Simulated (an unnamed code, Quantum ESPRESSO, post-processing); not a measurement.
Entries from a set of simulations; values are calculated unless marked as measured.

## Ballistic transmission: vacuum gap of 5.0 Å between two Rh(111) faces

The cell holds 18 atoms: 18 Rh. Cell: a = 2.708 Å, b = 2.708 Å, c = 42.591 Å, α = 90.0°, β = 90.0°, γ = 60.0°. It derives from Rh. Regions: left lead, 9 atoms (9 Rh); right lead, 9 atoms (9 Rh). The structure is stacked along c, and the current runs across the ab planes.

| Property | Result |
| --- | --- |
| method | plane-wave DFT, PBE, GBRV ultrasoft pseudopotentials (and 3 further levels or steps) |
| program | Quantum ESPRESSO 7.5, the unnamed code and post-processing |
| settings of one run | cutoff 40 Ry, smearing, Marzari-Vanderbilt smearing, smearing width 0.01 Ry, SCF threshold 1.00e-7 Ry, gbrv-pbe-1.5 potentials, 10×10×1 k-mesh, mpi ranks 4, pools 4, omp threads 1 |
| notes | The program’s warnings: large negative density. Points with over 2.5 times the mean carry 37 % of T, so the mean leans on few points, and the mesh was not tested. The geometry is as built, not relaxed, and the leads are short. Semilocal functionals lack the image potential in a vacuum gap. |
| conductance from T at the Fermi level, a cell (G₀ = 2e²/h) | 0.0728 G₀ |
| conductance per area | 88.8 S/μm² |
| lead channels per spin | 2.06 |
| the same conductance by the unnamed code | 0.0724 G₀ |

The junction conducts 0.0728 G₀ a cell at the Fermi level (PBE, GBRV ultrasoft). At the Fermi level the junction passes 3.5 % of what the leads offer.

Wall times in the study that this comes from, which may hold more runs than are used here (PBE, Rh, 18 atoms), on shared hosts:

| program | run | k-mesh | cutoff | hardware | wall time |
| --- | --- | --- | --- | --- | --- |
| unnamed code | SCF and transmission | 10×10×1 | 420 eV | 4 threads of Arm Neoverse V1 | 18 s |

Each time is that of one step. Some steps read the files of earlier runs, which need not all be listed here.

[Hosts, paths, dates, database ids (printed as entryN), source tags and the programs' standing remarks are cut or masked in the printed files.]

[Maps of the electrostatic potential energy from the unnamed code leave out the sawtooth potential of an applied field or a dipole correction, so their vacuum need not be flat; planar profiles and work functions include it.]
